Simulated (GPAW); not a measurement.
# STM contrast on 1T-CdBr2 monolayer, part 2 of 2

Wanted: filled- and empty-state images of 1T-CdBr2 monolayer, with its work function.

GPAW 26.7.0; GPAW, PAW setups; layer in a repeated cell with vacuum, relaxation of atoms and in-plane cell (the session's first sound run).

So far. Step 2 (Relaxing the atoms): The relaxation lowered the energy of the cell by 1.43 eV (energies extrapolated to zero smearing; the optimiser's log prints free energies). The largest force left on a free atom is 0.0054 eV/Å.

**3. Plane waves, PBE**

With the geometry fixed, the planar mean of the potential gives the vacuum level on each side.

This step: GPAW, PAW setups; slab in vacuum (GPAW 26.7.0).

The cell differs from the one that the last finished run ended in (c 18.169 → 19.138 Å).

File run.py:

```python
import json
import numpy as np
from ase import Atoms
from ase.dft.stm import STM
from gpaw import GPAW, PW

slab = Atoms(
    ['Br', 'Cd', 'Br'],
    positions=[
        [2.02820, 1.17098, 8.00000],
        [-0.00000, 0.00000, 9.56899],
        [-0.00000, 2.34196, 11.13798]],
    cell=[[4.05639, -0.0, 0.0], [-2.0282, 3.51293, 0.0], [0.0, 0.0, 19.138]],
    pbc=[True, True, False])

slab.calc = GPAW(mode=PW(400), xc='PBE', kpts={'size': (9, 9, 1), 'gamma': True},
                 occupations={'name': 'fermi-dirac', 'width': 0.05}, nbands='160%',
                 convergence={'density': 1e-05}, maxiter=200,
                 poissonsolver={'dipolelayer': 'xy'},
                 symmetry={'tolerance': 1e-3}, txt='slab.txt')
result = {}
energy = slab.get_potential_energy()
fermi = slab.calc.get_fermi_level()
v = slab.calc.get_electrostatic_potential().mean((0, 1)) - fermi
n = slab.calc.get_pseudo_density().mean((0, 1))
L = slab.cell[2, 2]
z = np.arange(len(v)) * L / len(v)
low, high = slab.positions[:, 2].min(), slab.positions[:, 2].max()
below, above = np.interp([low - 5.8, high + 5.8], z, v)
slopes = [np.interp(x, z, np.gradient(v, z)) for x in (low - 5.8, high + 5.8)]
eps = np.array([[slab.calc.get_eigenvalues(k, s) for k in range(len(slab.calc.get_ibz_k_points()))]
                for s in range(slab.calc.get_number_of_spins())]) - fermi
top, bottom = eps[eps < 0].max(), eps[eps > 0].min()
dipole = slab.get_dipole_moment()[2]
print(f'energy {energy:.4f} eV, Fermi level {fermi:.4f} eV, dipole {dipole:.5f} e A')
print(f'potential 5.8 A off the faces, from the Fermi level: lower {below:.4f} eV, upper {above:.4f} eV')
print(f'slope of the potential there: lower {slopes[0]:.5f}, upper {slopes[1]:.5f} eV/A')
print(f'nearest levels on the mesh: {top:.4f} and {bottom:.4f} eV')
print('magnetic moment', round(slab.get_magnetic_moment(), 3))
result.update(energy=energy, fermi=fermi, dipole=dipole, below=below, above=above, slopes=slopes, edges=[top, bottom],
              z=z.tolist(), v=v.tolist(), n=n.tolist(), positions=slab.positions.tolist(),
              forces=slab.get_forces(apply_constraint=False).tolist(), moments=slab.get_magnetic_moments().tolist())

# Images need the states of the whole zone, up to time reversal
slab.calc = slab.calc.fixed_density(symmetry={'point_group': False}, txt='states.txt', nbands='250%',
                                    convergence={'bands': 'CBM+1.8'})
stm = STM(slab)
result['stm'] = []
for bias in [-2.0, -1.0, 1.5]:
    height = high + 3.0
    current = stm.get_averaged_current(bias, height)
    x, y, h = stm.scan(bias, current)
    i, f = divmod(height / L * stm.ldos.shape[2], 1)
    I = abs((1 - f) * stm.ldos[:, :, int(i)] + f * stm.ldos[:, :, int(i) + 1])
    print(f'bias {bias} V: mean current at 3.0 A {current:.4e}, corrugation {np.ptp(h):.4f} A')
    result['stm'].append(dict(bias=bias, current=current, h=(h - high).tolist(), I=I.tolist()))
json.dump(result, open('result.json', 'w'))
```

On the command line:

```bash
> OMP_NUM_THREADS=1 OPENBLAS_NUM_THREADS=1 python run.py
```

The program printed:

```text
energy -6.7091 eV, Fermi level -2.5582 eV, dipole -0.00029 e A
potential 5.8 A off the faces, from the Fermi level: lower 5.3532 eV, upper 5.3561 eV
slope of the potential there: lower 0.00002, upper -0.00002 eV/A
nearest levels on the mesh: -1.9336 and 1.2979 eV
magnetic moment 0.0
bias -2.0 V: mean current at 3.0 A 1.7095e-07, corrugation 14.2824 A
bias -1.0 V: mean current at 3.0 A 0.0000e+00, corrugation 0.0000 A
bias 1.5 V: mean current at 3.0 A 4.6338e-06, corrugation 0.1940 A
```

Elapsed: 45 s, on 1 thread of INTEL XEON PLATINUM 8581C at 2.10GHz (Emerald Rapids), shared host; peak memory 0.39 GiB.

Numbers from this step:

- dipole along the normal: -2.86e-4 e·Å
- levels nearest the Fermi level on the mesh: -1.934, 1.298 eV from the Fermi level
- upper work function: 5.356 eV
- lower work function: 5.353 eV
- corrugation 1.5: 0.1940 Å
- upper ionisation energy: 7.290 eV

Electrostatic potential energy of an electron (without an applied field's), less the Fermi level, planar mean against z:

```
z (Å)  electrostatic potential energy of an electron (without an applied field's), less the Fermi level, planar mean (eV)
  0.0                                                                                                                5.35
  0.5                                                                                                                5.35
  1.0                                                                                                                5.35
  1.5                                                                                                                5.35
  2.0                                                                                                                5.35
  2.5                                                                                                                5.35
  3.0                                                                                                                5.35
  3.5                                                                                                                5.35
  4.0                                                                                                                5.35
  4.5                                                                                                                5.35
  5.0                                                                                                                5.35
  5.5                                                                                                                5.34
  6.0                                                                                                                5.28
  6.5                                                                                                                5.01
  7.0                                                                                                                3.67
  7.5                                                                                                               -2.10
  8.0                                                                                                               -10.2
  8.5                                                                                                               -4.22
  9.0                                                                                                               -3.79
  9.5                                                                                                               -10.2
 10.0                                                                                                               -5.60
 10.5                                                                                                               -2.88
 11.0                                                                                                               -9.55
 11.5                                                                                                               -4.90
 12.0                                                                                                                2.76
 12.5                                                                                                                4.82
 13.0                                                                                                                5.25
 13.5                                                                                                                5.33
 14.0                                                                                                                5.35
 14.5                                                                                                                5.36
 15.0                                                                                                                5.36
 15.5                                                                                                                5.36
 16.0                                                                                                                5.36
 16.5                                                                                                                5.36
 17.0                                                                                                                5.36
 17.5                                                                                                                5.36
 18.0                                                                                                                5.36
 18.5                                                                                                                5.36
 19.0                                                                                                                5.36
```

The pseudo valence density, planar mean by z:

```
z (Å)  pseudo valence density, planar mean (e/Å³)
 0.00                                           0
 0.64                                           0
 1.28                                           0
 1.91                                           0
 2.55                                      8.5e-7
 3.19                                           0
 3.83                                      5.0e-6
 4.47                                      3.0e-5
 5.32                                      4.4e-4
 5.95                                     0.00335
 6.59                                      0.0257
 7.23                                       0.166
 7.87                                       0.276
 8.51                                       0.323
 9.14                                       0.448
 9.78                                       0.694
10.42                                       0.308
11.06                                       0.281
11.70                                       0.244
12.33                                      0.0502
12.97                                     0.00659
13.61                                      8.7e-4
14.46                                      6.1e-5
15.10                                      7.4e-6
15.74                                      1.9e-6
16.37                                           0
17.01                                           0
17.65                                           0
18.29                                           0
18.93                                           0
```

Tip height over the top atom over a1 and a2. Sample bias 1.5 V, constant current at the mean current 3.0 Å over the top atom.

Ten even steps from '_' (2.91 Å) to '@' (3.10 Å):
```
....::----==++************++==----::....
..::--==++++**##########**++++==--::....
::--==++**####%%%%%%%%####**++==--::....
::--++**##%%%%@@@@@@%%%%##**++--::::::::
--==++##%%%%@@@@@@@@%%%%##++==--::::::::
==++**##%%@@@@@@@@@@%%##**++==--::::::--
==**##%%@@@@@@@@@@@@%%##**==--::::::::--
++**##%%@@@@@@@@@@%%##**++--::::..::::--
++**##%%@@@@@@@@%%##**++==::::....::::==
++**##%%%%%%%%%%##**++==--::..__..::--==
++**####%%%%####**++==--::..____..::--==
++****######****++==--::__________::--==
==++++****++++==--::::..________..::::--
====++++++====--::::..__________..::::--
----====------::::..____________..::::--
::------::::::::........__........::::::
::::::::::::::::::::::::::::::::::::::::
........::::::::::::------::::::::::::..
........::::------========------::::....
......::::--====++++++++++====--::::....
```
Columns: a1 from 0 to 0.95; rows upwards: a2 from 0 to 0.95.

Local density of states summed over the bias window over a1 and a2. Sample bias 1.5 V, constant height 3.0 Å over the top atom.

Ten even steps from '0' (4.01 × 1e-6 arbitrary) to '9' (5.81 × 1e-6 arbitrary):
```
01122344555544322110
11223456666654322111
12234567777654322111
12346788888764321111
23457899998754321111
34568999998654321112
34678999987643211112
35678999876532111112
45678998765432100123
45678887654321000123
45667766543210000123
34556554332100000123
34444443221000000122
33333332110000000112
22222221100000000112
12221111100000001111
11111111111111111111
11111111122222111111
00111122233332221111
00111233344433321110
```
Columns: a1 from 0 to 0.95; rows upwards: a2 from 0 to 0.95.

The layer is gapped, so the Fermi level lies somewhere inside the gap, set by smearing and numerics, and these work functions are no property of the material; the band edges below the vacuum level are. The potential is flat to 1.9e-5 eV/Å where it is read, so the vacuum is wide enough. At -2 and -1 V the search found no usable constant-current contour near the set height, so the printed corrugation is no image; it is left out.

**4. Results**

```json
{
  "work function, both faces (Fermi level placed in the gap by the smearing)": "5.36 eV",
  "ionisation energy from the upper face (highest filled level on the mesh)": "7.29 eV",
  "electron affinity from the upper face (lowest empty Kohn-Sham level on the mesh)": "4.06 eV",
  "dipole along the normal": "-2.9e-4 e Å",
  "corrugation at 1.5 V": "0.194 Å"
}
```

At 1.5 V the tip height varies by 0.19 Å over the cell. Negative sample bias images filled states, positive bias empty ones. The levels nearest the Fermi level on the mesh lie 3.23 eV apart, so the slab is gapped there: the smearing puts the Fermi level inside the gap, and from either face the ionisation energy is the work function plus 1.9 eV. Both are Kohn-Sham levels on the mesh, and semilocal gaps are too small, so the affinity tends to come out too large and the ionisation energy too small. The images are of Tersoff-Hamann type: an s-wave tip, no tip-sample forces, heights closer than in a microscope. Biases count from a Fermi level whose place in the gap is arbitrary, so only their reach past the band edges has a meaning. The small printed dipole stands for a step of 3.6 meV from the lower to the upper face, and the probes find 2.8 meV; values this small are near the numerical noise of both. The layer's cell and atoms come from the relaxation; spin-orbit coupling and temperature are left out.

[Logs are printed without paths, hosts, clocks, repeated set-up lines and the standing remarks that a program may print on its own settings, such as how far it seeks lower states.]

[Hosts, paths, dates, database ids (printed as entryN), source tags and the programs' standing remarks are cut or masked in the printed files.]
